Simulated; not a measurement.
# Calculated records

vacancy in Ru(0001), 2x2: scattering by a point defect. The cell holds 63 atoms: 63 Ru. Cell: a = 5.412 Å, b = 5.412 Å, c = 34.255 Å, α = 90.0°, β = 90.0°, γ = 120.0°. It derives from Ru. Regions: lead, 40 atoms (40 Ru); scattering region, 23 atoms (23 Ru). The structure is stacked along c, and the current runs across the ab planes. The calculation used plane-wave DFT, PBE, PAW files; relaxation with the lead's layers held; PAW set soft_1 (and 2 further levels or steps), with cutoff 420 eV, 5×5×1 k-mesh, Fermi-Dirac occupations, smearing width 0.1 eV, face Ru(0001), defect vacancy, site vacancy, lateral cell 2x2, PAW set soft 1 in one of its runs. The share of channels that pass, rigid is 0.574 and the area resistance, rigid is 0.414 fΩ m². The resistivity per at.% from the area resistance, times 3/4, rigid is 5.80 µΩ cm, the share of channels that pass, relaxed is 0.594 and the area resistance, relaxed is 0.406 fΩ m². The resistivity per at.% from the area resistance, times 3/4, relaxed is 5.69 µΩ cm. It took 3 runs, 21 min in all on 4 threads of Arm Neoverse V1, shared host (the runs of this entry). The plane of defects adds 0.41 fΩ m². Scaled to one atomic per cent that is 7.6 µΩ cm as it stands and 5.7 with the factor 3/4 for isotropic scattering on a spherical Fermi surface; with the reflection in place of the resistance taken as linear in the density it would be 3.4. These are rough estimates of the dilute value, not bounds. One vacancy in each 2x2 cell reflects 41 % of the lead's channels. The program's warnings: symmetry narrowed by constraints.

[Hosts, paths, dates, database ids (printed as entryN), source tags and the programs' standing remarks are cut or masked in the printed files.]
